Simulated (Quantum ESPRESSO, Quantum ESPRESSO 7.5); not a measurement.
# Mo(110), 5 layers: cutoff convergence

Aim: how far one choice must go before the vacuum level and the energy of Mo(110), 5 layers stand still, and what it costs.

Main program and level: Quantum ESPRESSO 7.5; plane-wave DFT, PBE, GBRV ultrasoft pseudopotentials.

**1. Set-up**

The cell holds 5 atoms: 5 Mo. Cell: a = 2.728 Å, b = 2.728 Å, c = 24.910 Å, α = 90.0°, β = 90.0°, γ = 70.5°. It derives from Mo. Vacuum lies along c.

**2. Self-consistent run: ecutwfc 60 Ry, ecutrho 300 Ry**

The first run is the reference of the series.

c0.in reads:

```
&control
  prefix = 'c0'
  outdir = './out'
  pseudo_dir = './pseudo'
  calculation = 'scf'
  tprnfor = .true.
/
&system
  ibrav = 0
  nat = 5
  ntyp = 1
  ecutwfc = 60
  ecutrho = 300
  occupations = 'smearing'
  smearing = 'mv'
  degauss = 0.02
  assume_isolated = 'esm'
  esm_bc = 'bc1'
/
&electrons
  conv_thr = 1e-07
  mixing_beta = 0.4
  electron_maxstep = 120
  mixing_mode = 'local-TF'
/
ATOMIC_SPECIES
  Mo  95.9500  mo_pbe_v1.uspp.F.UPF
CELL_PARAMETERS angstrom
  2.22738636073762 -1.57500000000000 0.00000000000000
  2.22738636073762 1.57500000000000 0.00000000000000
  0.00000000000000 0.00000000000000 24.90954544295050
ATOMIC_POSITIONS crystal
  Mo  0.000000000000 0.000000000000 -0.178837977260
  Mo  0.500000000000 0.500000000000 -0.089418988630
  Mo  0.000000000000 0.000000000000 0.000000000000
  Mo  0.500000000000 0.500000000000 0.089418988630
  Mo  0.000000000000 0.000000000000 0.178837977260
K_POINTS automatic
  10 10 1 0 0 0
```

Run with:

```
> OMP_NUM_THREADS=1 mpirun -n 4 pw.x -nk 4 -in c0.in > c0.out
```

Log:

```text
Program PWSCF v.7.5 starts
[citation notice left out]

     Parallel version (MPI & OpenMP), running on       4 processor cores
     Number of MPI processes:                 4
     Threads/MPI process:                     1

     MPI processes distributed on     1 nodes
[...]
Current dimensions of program PWSCF are:
     Max number of different atomic species (ntypx) = 10
     Max number of k-points (npk) =  40000
     Max angular momentum in pseudopotentials (lmaxx) =  4
     Message from routine setup:
     using ibrav=0 with symmetry is DISCOURAGED, use correct ibrav instead

     K-points division:     npool     =       4
     Subspace diagonalization in iterative solution of the eigenvalue problem:
     a serial algorithm will be used

     G-vector sticks info
     --------------------
     sticks:   dense  smooth     PW     G-vecs:    dense   smooth      PW
     Sum         603     475    151               103541    74059   13081

     Using Slab Decomposition

     bravais-lattice index     =            0
     lattice parameter (alat)  =       5.1551  a.u.
     unit-cell volume          =    1179.4201 (a.u.)^3
     number of atoms/cell      =            5
     number of atomic types    =            1
     number of electrons       =        70.00
     number of Kohn-Sham states=           42
     kinetic-energy cutoff     =      60.0000  Ry
     charge density cutoff     =     300.0000  Ry
     scf convergence threshold =      1.0E-07
     mixing beta               =       0.4000
     number of iterations used =            8  local-TF  mixing
     Exchange-correlation= SLA  PW   PBE  PBE
                           (   1   4   3   4   0   0   0)

     Effective Screening Medium Method
     =================================
     Boundary Conditions: Vacuum-Slab-Vacuum
     total charge in unit cell        =   0.0000
     grid points for fit at edges     =        4

     celldm(1)=   5.155135  celldm(2)=   0.000000  celldm(3)=   0.000000
     celldm(4)=   0.000000  celldm(5)=   0.000000  celldm(6)=   0.000000

     crystal axes: (cart. coord. in units of alat)
               a(1) = (   0.816497  -0.577350   0.000000 )
               a(2) = (   0.816497   0.577350   0.000000 )
               a(3) = (   0.000000   0.000000   9.131132 )

     reciprocal axes: (cart. coord. in units 2 pi/alat)
               b(1) = (  0.612372 -0.866025  0.000000 )
               b(2) = (  0.612372  0.866025 -0.000000 )
               b(3) = ( -0.000000  0.000000  0.109515 )

     PseudoPot. # 1 for Mo read from file:
     ./pseudo/mo_pbe_v1.uspp.F.UPF
     Pseudo is Ultrasoft + core correction, Zval = 14.0
     Generated by new atomic code, or converted to UPF format
     Using radial grid of  889 points,  6 beta functions with:
                l(1) =   0
                l(2) =   0
                l(3) =   1
                l(4) =   1
                l(5) =   2
                l(6) =   2
     Q(r) pseudized with  6 coefficients,  rinner =    1.000   1.000   1.000
                                                       1.000   1.000

     atomic species   valence    mass     pseudopotential
     Mo               14.00    95.95000     Mo( 1.00)

      8 Sym. Ops., with inversion, found

   Cartesian axes

     site n.     atom                  positions (alat units)
         1        Mo     tau(   1) = (   0.0000000   0.0000000  -1.6329932  )
         2        Mo     tau(   2) = (   0.8164966   0.0000000  -0.8164966  )
         3        Mo     tau(   3) = (   0.0000000   0.0000000   0.0000000  )
         4        Mo     tau(   4) = (   0.8164966   0.0000000   0.8164966  )
         5        Mo     tau(   5) = (   0.0000000   0.0000000   1.6329932  )

     number of k points=    31  Marzari-Vanderbilt smearing, width (Ry)=  0.0200
                       cart. coord. in units 2pi/alat
        k(    1) = (   0.0000000   0.0000000   0.0000000), wk =   0.0200000
        k(    2) = (   0.0612372   0.0866025   0.0000000), wk =   0.0800000
        k(    3) = (   0.1224745   0.1732051   0.0000000), wk =   0.0800000
        k(    4) = (   0.1837117   0.2598076   0.0000000), wk =   0.0800000
        k(    5) = (   0.2449490   0.3464102   0.0000000), wk =   0.0800000
        k(    6) = (  -0.3061862  -0.4330127   0.0000000), wk =   0.0400000
        k(    7) = (   0.1224745  -0.0000000   0.0000000), wk =   0.0400000
        k(    8) = (   0.1837117   0.0866025   0.0000000), wk =   0.0800000
        k(    9) = (   0.2449490   0.1732051   0.0000000), wk =   0.0800000
        k(   10) = (   0.3061862   0.2598076   0.0000000), wk =   0.0800000
[...]
k(   31) = (  -0.6123724   0.0000000   0.0000000), wk =   0.0200000

     Dense  grid:   103541 G-vectors     FFT dimensions: (  30,  30, 270)

     Smooth grid:    74059 G-vectors     FFT dimensions: (  25,  25, 240)

     Estimated max dynamical RAM per process >     206.41 MB

     Estimated total dynamical RAM >     749.81 MB

     Check: negative core charge=   -0.000001

     Initial potential from superposition of free atoms

     starting charge      69.9947, renormalised to      70.0000

     negative rho (up, down):  1.055E-03 0.000E+00
     Starting wfcs are   65 randomized atomic wfcs

     total cpu time spent up to now is        4.3 secs

     per-process dynamical memory:   115.2 Mb

     Self-consistent Calculation

     iteration #  1     ecut=    60.00 Ry     beta= 0.40
     Davidson diagonalization with overlap
     ethr =  1.00E-02,  avg # of iterations =  1.1

     negative rho (up, down):  7.097E-05 0.000E+00

     total cpu time spent up to now is        8.6 secs

     total energy              =    -696.39116621 Ry
     estimated scf accuracy    <       2.14600398 Ry

     iteration #  2     ecut=    60.00 Ry     beta= 0.40
[...]
negative rho (up, down):  1.009E-06 0.000E+00

[...]
total energy              =    -696.40411847 Ry
     estimated scf accuracy    <       0.75707396 Ry

     iteration #  3     ecut=    60.00 Ry     beta= 0.40
[...]
negative rho (up, down):  1.859E-07 0.000E+00

[...]
total energy              =    -696.39315568 Ry
     estimated scf accuracy    <       0.21433952 Ry

     iteration #  4     ecut=    60.00 Ry     beta= 0.40
[...]
c_bands:  1 eigenvalues not converged
     c_bands:  1 eigenvalues not converged
     c_bands:  2 eigenvalues not converged
[...]
total energy              =    -696.49417871 Ry
[...]
iteration # 11     ecut=    60.00 Ry     beta= 0.40
[...]
negative rho (up, down):  1.330E-03 0.000E+00

[...]
total energy              =    -696.65632453 Ry
     estimated scf accuracy    <       0.47123636 Ry

     iteration # 12     ecut=    60.00 Ry     beta= 0.40
[...]
negative rho (up, down):  1.630E-03 0.000E+00

[...]
total energy              =    -696.63597633 Ry
     estimated scf accuracy    <       0.47366674 Ry

     iteration # 13     ecut=    60.00 Ry     beta= 0.40
[...]
negative rho (up, down):  2.600E-03 0.000E+00

[...]
total energy              =    -696.61340326 Ry
     estimated scf accuracy    <       0.43007296 Ry

     iteration # 14     ecut=    60.00 Ry     beta= 0.40
[...]
negative rho (up, down):  5.270E-03 0.000E+00

[...]
total energy              =    -696.40034192 Ry
     estimated scf accuracy    <       0.38069938 Ry

[...]
iteration # 25     ecut=    60.00 Ry     beta= 0.40
[...]
c_bands:  1 eigenvalues not converged
[...]
negative rho (up, down):  1.151E-03 0.000E+00

[...]
total energy              =    -696.51342675 Ry
     estimated scf accuracy    <       0.00000482 Ry

     iteration # 26     ecut=    60.00 Ry     beta= 0.40
[...]
c_bands:  1 eigenvalues not converged
     c_bands:  3 eigenvalues not converged
[...]
negative rho (up, down):  1.119E-03 0.000E+00

[...]
total energy              =    -696.51342263 Ry
     estimated scf accuracy    <       0.00000291 Ry

     iteration # 27     ecut=    60.00 Ry     beta= 0.40
[...]
negative rho (up, down):  1.107E-03 0.000E+00

[...]
total energy              =    -696.51339037 Ry
     estimated scf accuracy    <       0.00000173 Ry

     iteration # 28     ecut=    60.00 Ry     beta= 0.40
[...]
c_bands:  4 eigenvalues not converged
[...]
negative rho (up, down):  1.099E-03 0.000E+00

[...]
total energy              =    -696.51339653 Ry
     estimated scf accuracy    <       0.00000025 Ry

     iteration # 29     ecut=    60.00 Ry     beta= 0.40
[...]
c_bands:  1 eigenvalues not converged
[...]
negative rho (up, down):  1.100E-03 0.000E+00

[...]
total energy              =    -696.51339360 Ry
     estimated scf accuracy    <       0.00000019 Ry

     iteration # 30     ecut=    60.00 Ry     beta= 0.40
[...]
c_bands:  1 eigenvalues not converged
[...]
negative rho (up, down):  1.099E-03 0.000E+00

[...]
total energy              =    -696.51339548 Ry
     estimated scf accuracy    <       0.00000034 Ry

     iteration # 31     ecut=    60.00 Ry     beta= 0.40
[...]
c_bands:  1 eigenvalues not converged
[...]
negative rho (up, down):  1.099E-03 0.000E+00

[...]
total energy              =    -696.51339559 Ry
     estimated scf accuracy    <       0.00000011 Ry

     iteration # 32     ecut=    60.00 Ry     beta= 0.40
[...]
c_bands:  1 eigenvalues not converged
[...]
negative rho (up, down):  1.096E-03 0.000E+00

[...]
End of self-consistent calculation

          k = 0.0000 0.0000 0.0000 (  9257 PWs)   bands (ev):

   -66.0505 -65.9840 -65.8628 -65.7038 -65.7010 -40.6050 -40.3209 -39.9330
   -39.7365 -39.6200 -39.6059 -39.4324 -39.3868 -39.3754 -39.3748 -39.3414
   -39.2247 -39.2160 -39.0860 -39.0860 -11.6250 -10.6956  -9.9702  -9.6426
    -9.5333  -8.0208  -7.5930  -7.0051  -6.4947  -6.2277  -6.2115  -6.1585
    -6.0740  -5.7610  -5.5099  -4.7821  -4.3671  -3.6167  -3.4589  -3.4411
    -3.3567  -3.2532

          k = 0.0612 0.0866 0.0000 (  9313 PWs)   bands (ev):

   -66.0331 -65.9700 -65.8533 -65.6929 -65.6906 -40.5701 -40.3127 -39.9729
   -39.7738 -39.6719 -39.6224 -39.4468 -39.4354 -39.4193 -39.4162 -39.3786
   -39.2768 -39.2610 -39.1272 -39.1271 -11.3101 -10.4027  -9.6699  -9.3426
    -9.2223  -7.9366  -7.5333  -6.9596  -6.5629  -6.4915  -6.3860  -6.2723
    -5.9555  -5.8588  -5.4470  -4.9278  -4.3851  -4.3583  -3.7567  -3.6787
    -3.3388  -3.3265

          k = 0.1225 0.1732 0.0000 (  9319 PWs)   bands (ev):

   -65.9861 -65.9332 -65.8297 -65.6643 -65.6630 -40.4785 -40.3173 -40.1112
   -39.9353 -39.8352 -39.6653 -39.5980 -39.5881 -39.4912 -39.4672 -39.4566
   -39.3744 -39.3693 -39.1623 -39.1578 -10.5067  -9.7677  -9.0356  -8.7615
    -8.5930  -7.7345  -7.4285  -7.1200  -6.9171  -6.7463  -6.5115  -6.5068
    -6.2776  -5.8114  -5.6532  -4.8636  -4.6357  -3.7919  -3.7598  -3.6627
    -3.5797  -3.3420

          k = 0.1837 0.2598 0.0000 (  9258 PWs)   bands (ev):

   -65.9234 -65.8870 -65.8046 -65.6290 -65.6286 -40.4392 -40.4184 -40.2610
   -40.2206 -39.9890 -39.8587 -39.7856 -39.7107 -39.5922 -39.5218 -39.5004
   -39.4225 -39.3686 -39.1746 -39.1702  -9.7033  -9.4897  -9.0105  -8.4951
    -8.4360  -7.6306  -7.5791  -7.3396  -7.2236  -6.8513  -6.6079  -6.1865
    -6.1714  -5.5147  -5.4451  -3.7468  -3.6181  -3.5739  -3.4167  -3.3754
    -3.1279  -2.8111

          k = 0.2449 0.3464 0.0000 (  9251 PWs)   bands (ev):

   -65.8642 -65.8491 -65.7923 -65.6004 -65.6003 -40.6089 -40.5731 -40.4703
   -40.2679 -40.1690 -39.9478 -39.8115 -39.7440 -39.6765 -39.6528 -39.4821
   -39.3971 -39.3893 -39.1807 -39.1778  -9.6756  -9.6457  -9.1013  -8.7508
    -8.4152  -7.9330  -7.8458  -7.5235  -7.5106  -7.1965  -6.3802  -5.7303
    -5.2439  -4.3928  -3.8802  -3.5388  -3.2355  -3.1903  -2.9930  -2.8182
    -2.7336  -2.5980

          k =-0.3062-0.4330 0.0000 (  9270 PWs)   bands (ev):

   -65.8347 -65.8345 -65.7944 -65.5895 -65.5894 -40.6887 -40.6384 -40.5694
   -40.3137 -40.2514 -39.8360 -39.8065 -39.7602 -39.7429 -39.7398 -39.4611
   -39.4104 -39.3841 -39.1854 -39.1782  -9.7958  -9.7649  -9.1334  -8.8804
    -8.4358  -8.0459  -7.9426  -7.6554  -7.6220  -7.4074  -6.0251  -5.4386
    -4.8141  -3.8371  -3.2832  -3.2657  -3.2407  -2.9967  -2.9534  -2.7838
    -2.7073  -2.1422

[...]
the Fermi energy is    -4.6787 ev

!    total energy              =    -696.51339577 Ry
     estimated scf accuracy    <       0.00000010 Ry
     smearing contrib. (-TS)   =      -0.00151954 Ry
     internal energy E=F+TS    =    -696.51187624 Ry

     The total energy is F=E-TS. E is the sum of the following terms:
     one-electron contribution =   16938.06544487 Ry
     hartree contribution      =   -8492.19165472 Ry
     xc contribution           =     -96.54097687 Ry
     ewald contribution        =   -9045.84468952 Ry

     convergence has been achieved in  32 iterations

     negative rho (up, down):  1.096E-03 0.000E+00

     Forces acting on atoms (cartesian axes, Ry/au):

     atom    1 type  1   force =     0.00000000    0.00000000    0.02080438
     atom    2 type  1   force =     0.00000000    0.00000000   -0.02541616
     atom    3 type  1   force =     0.00000000    0.00000000    0.00000000
     atom    4 type  1   force =     0.00000000    0.00000000    0.02541616
     atom    5 type  1   force =     0.00000000    0.00000000   -0.02080438

     Total force =     0.046450     Total SCF correction =     0.002683

[...]
=------------------------------------------------------------------------------=
   JOB DONE.
=------------------------------------------------------------------------------=
[...]
```

Elapsed: 3.7 min, on 4 MPI ranks of Intel Xeon Platinum 8175M at 2.50GHz (Skylake/Cascade Lake), shared host; peak memory 0.93 GiB; 15 min of CPU time.

Numbers from this step:

* free energy: -9476.5475 eV
* Fermi energy: -4.679 eV
* vacuum line at the lower end of the cell, over the Fermi level: 4.679 eV
* vacuum line at the upper end of the cell, over the Fermi level: 4.679 eV

Electrostatic potential energy of an electron; zero at the Fermi level. Table of potential energy, planar mean by z:

```
z (Å)  potential energy, planar mean (eV)
-12.0                                4.68
-11.5                                4.68
-11.0                                4.68
-10.5                                4.68
-10.0                                4.68
 -9.5                                4.68
 -9.0                                4.68
 -8.5                                4.67
 -8.0                                4.66
 -7.5                                4.63
 -7.0                                4.52
 -6.5                                4.16
 -6.0                                3.00
 -5.5                              -0.625
 -5.0                               -14.3
 -4.5                               -33.9
 -4.0                               -18.7
 -3.5                               -2.83
 -3.0                               -6.14
 -2.5                               -28.0
 -2.0                               -29.8
 -1.5                               -7.48
 -1.0                               -2.67
 -0.5                               -16.8
  0.0                               -34.7
  0.5                               -16.8
  1.0                               -2.67
  1.5                               -7.48
  2.0                               -29.8
  2.5                               -28.0
  3.0                               -6.14
  3.5                               -2.83
  4.0                               -18.7
  4.5                               -33.9
  5.0                               -14.3
  5.5                              -0.625
  6.0                                3.00
  6.5                                4.16
  7.0                                4.52
  7.5                                4.63
  8.0                                4.66
  8.5                                4.67
  9.0                                4.68
  9.5                                4.68
 10.0                                4.68
 10.5                                4.68
 11.0                                4.68
 11.5                                4.68
 12.0                                4.68
```

The program's own clock; routines nest. Time by routine:

```
     routine  wall time (s)  calls
       PWSCF          221.7      1
   electrons          216.4      1
     c_bands          170.8     32
     cegterg          145.7    260
       h_psi          92.64   2253
    vloc_psi          72.44   2253
        fftw          67.15  80408
    sum_band          21.53     32
     mix_rho          15.51     32
      calbec          13.22   2541
h_psi:calbec          10.41   2253
  add_vuspsi           8.92   2253
       s_psi           8.58   2253
        ffts           5.99   3842
```

The vacuum levels are read from the outermost 0.7 Å of the cell on either side.

The run needed 32 iterations to bring the estimated error under 1e-07 Ry; the largest force on any atom, held or free, is 0.65 eV/Å.

Inside the slab this potential holds the local part of the pseudopotentials, which can be repulsive at the nuclei; only its value in the vacuum has a meaning of its own.

[end of part 1 of 4]

[Logs are printed without paths, hosts, clocks, repeated set-up lines and the standing remarks that a program may print on its own settings, such as how far it seeks lower states.]

[Hosts, paths, dates, database ids (printed as entryN), source tags and the programs' standing remarks are cut or masked in the printed files.]

[Maps of the electrostatic potential energy from the unnamed code leave out the sawtooth potential of an applied field or a dipole correction, so their vacuum need not be flat; planar profiles and work functions include it.]
